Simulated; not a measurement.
**One crystal, many levels of theory: AlAs (honeycomb monolayer)**

Wanted: a ladder of band gaps for AlAs (honeycomb monolayer), cheapest first.

Main program and level: unnamed code; density functionals, hybrids and G0W0, plane waves, PAW.

### 1. The starting structure

The cell holds 2 atoms: 1 Al and 1 As. Its edges and angles: a = 4.057 Å, b = 4.057 Å, c = 24.100 Å, α = 90.0°, β = 90.0°, γ = 120.0°. Vacuum lies along c.

The structure was relaxed with PBE. The runs that relaxed it are not among those shown. The Coulomb interaction is cut off across the vacuum.

### 2. PBE on the 6×6×1 mesh

The cheap functional maps the bands first; the places of the edges decide which points the dearer methods must see.

This step: DFT, PBE, plane waves, PAW; PAW set soft_1.

The input, input.yaml:

```yaml
crystal:
  lattice:
    - [4.0571401681, 0.0, 0.0]
    - [-2.0285700841, 3.5135864523, 0.0]
    - [0.0, 0.0, 24.1]
  atoms:
    - { symbol: Al, position: [0.3333333333, 0.6666666667, 0.4909460612] }
    - { symbol: As, position: [0.6666666667, 0.3333333333, 0.5090539388] }
  periodic: [true, true, false]
kpoints:
  mp_grid: { grid: [6, 6, 1] }
  band_path:
    path:
      - [0, 0, 0]
      - [0.5, 0, 0]
      - [0.3333333333333, 0.3333333333333, 0]
      - [0, 0, 0]
    npoints: 10
hamiltonian:
  xc: pbe
  pseudopotentials: { kind: paw, paw: { folder: soft_1 } }
scf:
  occupations: { method: fermi_dirac, width: 0.02 }
  n_extra_bands: 4
output:
  eigenvalues: true
  write_density: true
  write_potential: true
  elf: true
  volumetric_format: npy
```

Command:

```
$ dft run input.yaml --threads 8 --pin off --max-ram 17510MiB --backend cpu --events-out ev --progress --plain --runs-dir out
```

Numbers of over 12 decimals in the logs are rounded to 6 here.

Output:

```text
scf.n_extra_bands = 4 over 9 filled bands (N_el = 18.0): the run solves 13 bands
Engine: dft, aarch64-unknown-linux-gnu
Pseudopotentials: kind: paw
Pseudopotential: Al, paw, valence charge 3, recommended cutoff 420 eV (normal), soft_1/Al.paw
Pseudopotential: As, paw, valence charge 15, recommended cutoff 420 eV (normal), soft_1/As.paw
Functional definition: PBE
  parameter kappa = 0.804
  parameter beta = 0.066725
  exchange = pbe_x(kappa = kappa, mu = beta*pi^2/3)
  correlation = pbe_c(beta = beta)
Crystal: 2 atoms, lattice volume = 343.548 Å³
Basis set: ecut = 420 eV, 6681 PW (Γ)
Bands: 13, of which v1, the nominal top of the filled ones, is band 9 counted from 1 (8 counted from 0)
Symmetry: 6 space group operations
Space group: P3m1 (ITA 156), of the structure as read, at distance tolerance 7.0e-5 Å
k-points: 7 of 36 (time reversal used)
Non-local potential: Al, projectors of the file, l = 0: 2, l = 1: 2, l = 2: 1
Non-local potential: As, projectors of the file, l = 0: 2, l = 1: 2, l = 2: 3, l = 3: 1
PAW form: soft (Blöchl's): semilocal exchange-correlation on the pseudo side does not see the compensation charge
PAW one-centre angular grid: Al, 110 points (default); XC on 64 Gauss nodes
PAW one-centre angular grid: As, 590 points (default); XC on 64 Gauss nodes
Initial density: superposition of atomic densities (neutral atoms: chi_scale 0, normalization atom)
Initial wavefunctions: pseudopotential atomic-orbital guess
Functional: x = pbe(κ = 0.804, μ = 0.219515), c = pbe(β = 0.066725)
SCF iter   1: F=—  HF=-5394.075102 eV  |F-HF|=—  |Δ(HF+E_count)|=         —  Δρ=1.57e-2  dr2=1.73e0  ethr=3.10e-3  ⟨swp⟩=10.7  Hψ=815  notcnv=0
preconditioner: auto → none  [insulator: Δε(μ)=1.932 eV  Ē_g=9.303 eV  σ=0.020 eV  W_gap=1.00  n_scr=12 (ndim 8)  ℏωp=5.7 eV  f_vac=0.769  D(μ)=0.00/eV (n_scr^D=0)  ε∞_Penn≈1.4]
SCF iter   2: F=—  HF=-5393.761253 eV  |F-HF|=—  |Δ(HF+E_count)|=   3.14e-1  Δρ=7.69e-3  dr2=7.69e-1  ethr=3.10e-3  ⟨swp⟩=4.4  Hψ=258  notcnv=0
SCF iter   3: F=—  HF=-5393.666272 eV  |F-HF|=—  |Δ(HF+E_count)|=   9.50e-2  Δρ=4.81e-3  dr2=2.92e-1  ethr=3.10e-3  ⟨swp⟩=4.1  Hψ=327  notcnv=0
SCF iter   4: F=—  HF=-5393.617726 eV  |F-HF|=—  |Δ(HF+E_count)|=   4.85e-2  Δρ=2.40e-3  dr2=4.46e-2  ethr=1.62e-3  ⟨swp⟩=3.1  Hψ=177  notcnv=0
SCF iter   5: F=—  HF=-5393.609531 eV  |F-HF|=—  |Δ(HF+E_count)|=   8.19e-3  Δρ=6.30e-4  dr2=1.98e-3  ethr=2.48e-4  ⟨swp⟩=2.9  Hψ=167  notcnv=0
SCF iter   6: F=—  HF=-5393.609350 eV  |F-HF|=—  |Δ(HF+E_count)|=   1.82e-4  Δρ=1.14e-4  dr2=6.08e-5  ethr=1.10e-5  ⟨swp⟩=2.7  Hψ=165  notcnv=0
SCF iter   7: F=—  HF=-5393.609370 eV  |F-HF|=—  |Δ(HF+E_count)|=   2.09e-5  Δρ=2.42e-5  dr2=1.52e-6  ethr=3.38e-7  ⟨swp⟩=2.7  Hψ=130  notcnv=0
SCF iter   8: F=-5393.609371 eV  HF=-5393.609371 eV  |F-HF|=3.38e-9  |Δ(HF+E_count)|=   3.36e-7  Δρ=2.14e-6  dr2=2.54e-8  ethr=5.56e-10  ⟨swp⟩=6.3  Hψ=559  notcnv=0
SCF 1 converged in 8 iterations: F = -5393.609371 eV  dr2 = 2.54e-8
[...]
NSCF: frozen V_eff on 31 k-points
WARN: The output density's exchange-correlation potential varies sharply where the density is thin. Do not read a vacuum level from v_tot or v_xc, or from such a field of the output density. On a cell that repeats whose density bears no net charge and no dipole along the vacuum's axis use v_es (v_loc + v_h of the components); under efield.dipole_correction with no amplitude use v_es + v_field, which holds any externa [...]
SCF converged after 8 iterations
Free energy (F): -5393.609371 eV
Harris-Foulkes:  -5393.609371 eV  (|F-HF|=3.38e-9)
Internal energy: -5393.609371 eV  (E = F + TS)
E sigma→0 (E₀):  -5393.609371 eV
Fermi energy:    -4.335522 eV
--- Per-component energies (eV) ---
  E_band       = -469.123974
  E_kinetic    = 118.261535
  E_local      = -13446.790643  (includes V_loc(G=0)·N_el)
  E_nonlocal   = -383.052352
  E_hartree    = 6729.574958
  E_xc         = -106.613324
  E_vxc        = -100.833577  (∫ρ·V_xc dr)
  E_paw        = -2482.896369  (= ΣΔE_a)
  E_vpaw       = -115.853532  (= ΣTr[D̂ρ^β])
  E_aug_tail   = -0.000008  (compensation charges beyond the density's cutoff)
  E_ewald      = 4177.906832
  E_smearing   = -0.000000  (= −TS)
  E_closure    = 0.000000  (closes the sum)
  Σ components = -5393.609371   (vs F -5393.609371, Δ=0.00e0)
--- Band table (eV; the first three rows and the last of 7) ---
  k-point 0: bands = [... 5 lower, -16.0541, -7.2230, -5.7752, -5.7752, -3.4932, -1.4596, -0.4718, -0.4718]
  k-point 1: bands = [... 5 lower, -15.8400, -7.6028, -6.7592, -6.1149, -2.5094, -1.3186 (-1.3187°), -0.2741, 0.1627]
  k-point 2: bands = [... 5 lower, -15.3115, -9.4543, -6.6372, -6.1373, -2.7413, -1.9717, 0.1003, 1.0629]
  k-point 6: bands = [... 5 lower, -14.7866, -10.1217, -8.3967, -5.1917, -3.0313, -0.1576, 1.0718, 1.7462]
  ° read free of the cell's end (the report's vacuum.weakly_bound_levels)
```

Run time: 1.7 s. Hardware: 8 threads of Arm Neoverse V1, shared host; peak memory 0.58 GiB; 11 s of CPU time.

This step gave:

```yaml
filled_bands: 9
gap: 1.698 eV
valence_top_at: K
conduction_bottom_at: Γ
least_direct_gap: 2.160 eV
cell_height: 24.1 Å
thickness_between_outer_atoms: 0.4364 Å
ionisation_potential_top_face: 5.581 eV
electron_affinity_top_face: 3.883 eV
```

The gap is indirect, with the least direct gap 0.46 eV higher.

### 3. PBE+SOC on the 6×6×1 mesh

The many-body steps leave out spin-orbit coupling, so its effect is taken from a two-component run, with twice the bands.

This step: DFT, PBE with spin-orbit coupling, plane waves, PAW; PAW set soft_1.

input.yaml, the sections that differ from step 2:

```yaml
hamiltonian:
  xc: pbe
  pseudopotentials: { kind: paw_fr, paw: { folder: soft_1 } }
scf:
  occupations: { method: fixed }
  n_extra_bands: 8
magnetization:
  noncollinear: true
  spin_orbit: true
output:
  eigenvalues: true
# crystal, kpoints: as in step 2
```

Output:

```text
[...]
non-collinear run that drives no moment, with spin-orbit: no starting moment large enough to seed its density (crystal.atoms[].spin), no starting occupations that ask for one, no magnetisation constraint and no magnetic field, so the semilocal B_xc is pinned to zero
Crystal: 2 atoms, lattice volume = 343.548 Å³
Basis set: ecut = 420 eV, 6681 PW (Γ)
Bands: 26, of which v1, the nominal top of the filled ones, is band 18 counted from 1 (17 counted from 0)
Symmetry: 6 space group operations + 6 with time reversal
[...]
k-points: 7 of 36 (time reversal used)
Projection manifold: j_resolved (fully-relativistic pseudo-atomic orbitals)
[...]
SCF iter   1: F=—  HF=-5394.205332 eV  |F-HF|=—  |Δ(HF+E_count)|=         —  Δρ=1.58e-2  dr2=1.75e0  dr2_m=0.00e0 (ungated)  ethr=3.10e-3  |M|=0.00e0 ∫|m|=0.00e0 μB  |m|>n=0.0e0 m-floor=0.0e0 τ_xc=0.0e0  β_m=0.30  ⟨swp⟩=8.3  Hψ=912  notcnv=0  defer=26
[...]
SCF converged after 9 iterations
Magnetization: |M| = 0.0000 μB,  M = (+0.0000, +0.0000, +0.0000) μB
Absolute magnetization: 0.0000 μB (∫|m|)
  site 0: m = (+0.0000, +0.0000, +0.0000) μB, |m| = 0.0000 μB  (R = 0.98 Å)
  site 1: m = (+0.0000, +0.0000, +0.0000) μB, |m| = 0.0000 μB  (R = 0.98 Å)
Free energy (F): -5393.737871 eV
[...]
Internal energy: -5393.737871 eV  (E = F + TS)
E sigma→0 (E₀):  -5393.737871 eV
Fermi energy:    -5.190367 eV
[...]
--- Band table (eV; the first three rows and the last of 7) ---
  k-point 0: bands = [... 14 lower, -5.8656, -5.8656, -5.6846, -5.6846, -3.4915, -3.4915, -1.4591 (-1.4594°), -1.4591 (-1.4594°), ... 4 higher]
  k-point 1: bands = [... 14 lower, -6.8143, -6.7151, -6.1134, -6.1045, -2.5379, -2.4803, -1.3186 (-1.3186°), -1.3181 (-1.3181°), ... 4 higher]
  k-point 2: bands = [... 14 lower, -6.6484, -6.6437, -6.1431, -6.1170, -2.7559, -2.7264, -1.9789, -1.9638, ... 4 higher]
  k-point 6: bands = [... 14 lower, -8.4514, -8.3462, -5.1939, -5.1904, -3.0391, -3.0234, -0.1671, -0.1478, ... 4 higher]
  ° read free of the cell's end (the report's vacuum.weakly_bound_levels)
```

It took 8.8 s on 8 threads; peak memory 1.3 GiB; 65 s of CPU time.

This step gave:

```
filled bands                    : 18
gap                             : 1.699 eV
valence top at                  : K
conduction bottom at            : Γ
least direct gap                : 2.151 eV
cell height                     : 24.1 Å
thickness between outer atoms   : 0.4364 Å
ionisation potential (top face) : 5.579 eV
electron affinity (top face)    : 3.881 eV
```

The gap is that of PBE.

### 4. r2SCAN on the 6×6×1 mesh

The meta-GGA depends on the orbitals through the kinetic-energy density, which usually opens the gap somewhat.

This step: DFT, r2SCAN, plane waves, PAW; PAW set soft_1.

input.yaml, the sections that differ from step 3:

```yaml
kpoints:
  mp_grid: { grid: [6, 6, 1] }
  band_path:
    path: [[0.0, 0.0, 0.0], [0.5, 0.0, 0.0], [0.3333333333, 0.3333333333, 0.0]]
    npoints: 1
hamiltonian:
  xc: r2scan
  pseudopotentials: { kind: paw, paw: { folder: soft_1 } }
scf:
  occupations: { method: fixed }
  n_extra_bands: 4
# crystal, output: as in step 3
# magnetization: removed
```

Output:

```text
[...]
Crystal: 2 atoms, lattice volume = 343.548 Å³
Basis set: ecut = 500 eV, 8769 PW (Γ), exchange–correlation on 120×120×720 points (64 copies of the dense FFT grid, shifted against one another)
Bands: 13, of which v1, the nominal top of the filled ones, is band 9 counted from 1 (8 counted from 0)
Symmetry: 6 space group operations
[...]
k-points: 7 of 36 (time reversal used)
[...]
k-point 0: bands = [... 5 lower, -16.6677, -7.4890, -5.9963, -5.9963, -3.1537, -1.1764, -0.2421, -0.2421]
  k-point 1: bands = [... 5 lower, -16.4422, -7.8050, -7.0104, -6.3468, -2.2613, -1.0620 (-1.0621°), 0.0219, 0.3683]
  k-point 2: bands = [... 5 lower, -15.8855, -9.7245, -6.8899, -6.3641, -2.5337, -1.7932, 0.4244, 1.2989]
  k-point 6: bands = [... 5 lower, -15.3326, -10.4081, -8.6956, -5.4015, -2.9219, 0.0626, 1.4758, 2.1001]
  ° read free of the cell's end (the report's vacuum.weakly_bound_levels)
[key lines of the parts left out:]
SCF converged after 8 iterations
Free energy (F): -5405.109976 eV
Fermi energy:    -5.401506 eV
```

Wall time 2.6 s (8 threads); peak memory 1.1 GiB; 18 s of CPU time.

This step gave:

```
gap                             : 2.248 eV
valence top at                  : K
conduction bottom at            : Γ
least direct gap                : 2.480 eV
ionisation potential (top face) : 5.843 eV
electron affinity (top face)    : 3.596 eV
```

The gap stands +0.55 eV against PBE.

### 5. HSE06 on the 3×3×1 mesh

The screened hybrid is the usual rung above semilocal functionals: a quarter of exact exchange, cut off beyond a few ångström.

This step: DFT, HSE06, plane waves, PAW; PAW set soft_1.

Changes to input.yaml since step 4:

```diff
@@ -10,3 +10,3 @@
 kpoints:
-  mp_grid: { grid: [6, 6, 1] }
+  mp_grid: { grid: [3, 3, 1] }
   band_path:
@@ -15,3 +15,3 @@
 hamiltonian:
-  xc: r2scan
+  xc: hse06
   pseudopotentials: { kind: paw, paw: { folder: soft_1 } }
@@ -20,2 +20,3 @@
   n_extra_bands: 4
+  convergence: { dr2_threshold: 1.0e-10 }
 output:
```

Output:

```text
[...]
davidson cushion auto → on  (no smearing: the cushion is to keep the highest requested band from converging to the state above it; pin scf.eigensolver.cushion to override)
Crystal: 2 atoms, lattice volume = 343.548 Å³
Basis set: ecut = 420 eV, 6681 PW (Γ)
Bands: 13, of which v1, the nominal top of the filled ones, is band 9 counted from 1 (8 counted from 0)
Symmetry: 6 space group operations
[...]
k-points: 3 of 9 (time reversal used)
[...]
Internal energy: -5395.034332 eV  (E = F + TS)
E sigma→0 (E₀):  -5395.034332 eV
Fermi energy:    -5.569199 eV
[...]
--- Band table (eV) ---
  k-point 0: bands = [... 5 lower, -17.4957, -7.8247, -6.2590, -6.2590, -3.0284, -1.2629, -0.1297, 0.0169]
  k-point 1: bands = [... 5 lower, -16.6492, -10.2129, -7.1880, -6.5943, -2.3555, -1.6452, 0.2770, 1.1417]
  k-point 2: bands = [... 5 lower, -16.0426, -10.9825, -9.0533, -5.5692, -2.7436, 0.1217, 1.6450, 2.1842]
  the weakly bound empty levels are not read free of the cell's end (exact_exchange)
[key lines of the parts left out:]
Free energy (F): -5395.034332 eV
```

Elapsed: 8.3 s, on 8 threads; peak memory 0.85 GiB.

Numbers from this step:

| Item | Value |
| --- | --- |
| gap | 2.541 eV |
| valence top at | K |
| conduction bottom at | Γ |
| least direct gap | 2.826 eV |
| ionisation potential (top face) | 6.016 eV |
| electron affinity (top face) | 3.476 eV |

The gap stands +0.84 eV against PBE.

### 6. PBE0 on the 3×3×1 mesh

PBE0 keeps its quarter of exact exchange at all distances, which suits crystals with ε∞ near 4 best.

This step: DFT, PBE0, plane waves, PAW; PAW set soft_1.

Changes to input.yaml since step 5:

```diff
@@ -15,3 +15,3 @@
 hamiltonian:
-  xc: hse06
+  xc: pbe0
   pseudopotentials: { kind: paw, paw: { folder: soft_1 } }
@@ -20,3 +20,2 @@
   n_extra_bands: 4
-  convergence: { dr2_threshold: 1.0e-10 }
 output:
```

Output:

```text
[...]
Crystal: 2 atoms, lattice volume = 343.548 Å³
Basis set: ecut = 420 eV, 6681 PW (Γ)
Bands: 13, of which v1, the nominal top of the filled ones, is band 9 counted from 1 (8 counted from 0)
Symmetry: 6 space group operations
[...]
k-points: 3 of 9 (time reversal used)
[...]
Internal energy: -5395.162497 eV  (E = F + TS)
E sigma→0 (E₀):  -5395.162497 eV
Fermi energy:    -5.926965 eV
[...]
--- Band table (eV) ---
  k-point 0: bands = [... 5 lower, -17.9257, -8.2467, -6.6276, -6.6276, -2.6781, -0.9674, -0.0010, 0.3909]
  k-point 1: bands = [... 5 lower, -17.0768, -10.6197, -7.5654, -6.9760, -1.9984, -1.2909, 0.5609, 1.2942]
  k-point 2: bands = [... 5 lower, -16.4687, -11.3968, -9.4459, -5.9270, -2.3953, 0.4713, 2.0233, 2.5466]
  the weakly bound empty levels are not read free of the cell's end (exact_exchange)
[key lines of the parts left out:]
Free energy (F): -5395.162497 eV
```

It took 8.6 s on 8 threads; peak memory 0.85 GiB.

This step gave:

```
gap                             : 3.249 eV
valence top at                  : K
conduction bottom at            : Γ
least direct gap                : 3.532 eV
ionisation potential (top face) : 6.377 eV
electron affinity (top face)    : 3.128 eV
```

The gap stands +1.55 eV against PBE.

(Part 1 of 2 ends here.)

[Paths, hosts, dates, memory and timing lines, banners, echoed tables and standing remarks are left out of the program output.]

[Logs are printed without paths, hosts, clocks, repeated set-up lines and the standing remarks that a program may print on its own settings, such as how far it seeks lower states.]

[Runs of the session that timed out or met a known fault of the program may be left out.]

[Cells called generated may have been cut or substituted from an entry of the Crystallography Open Database or the Materials Project.]

[Hosts, paths, dates, database ids (printed as entryN), source tags and the programs' standing remarks are cut or masked in the printed files.]
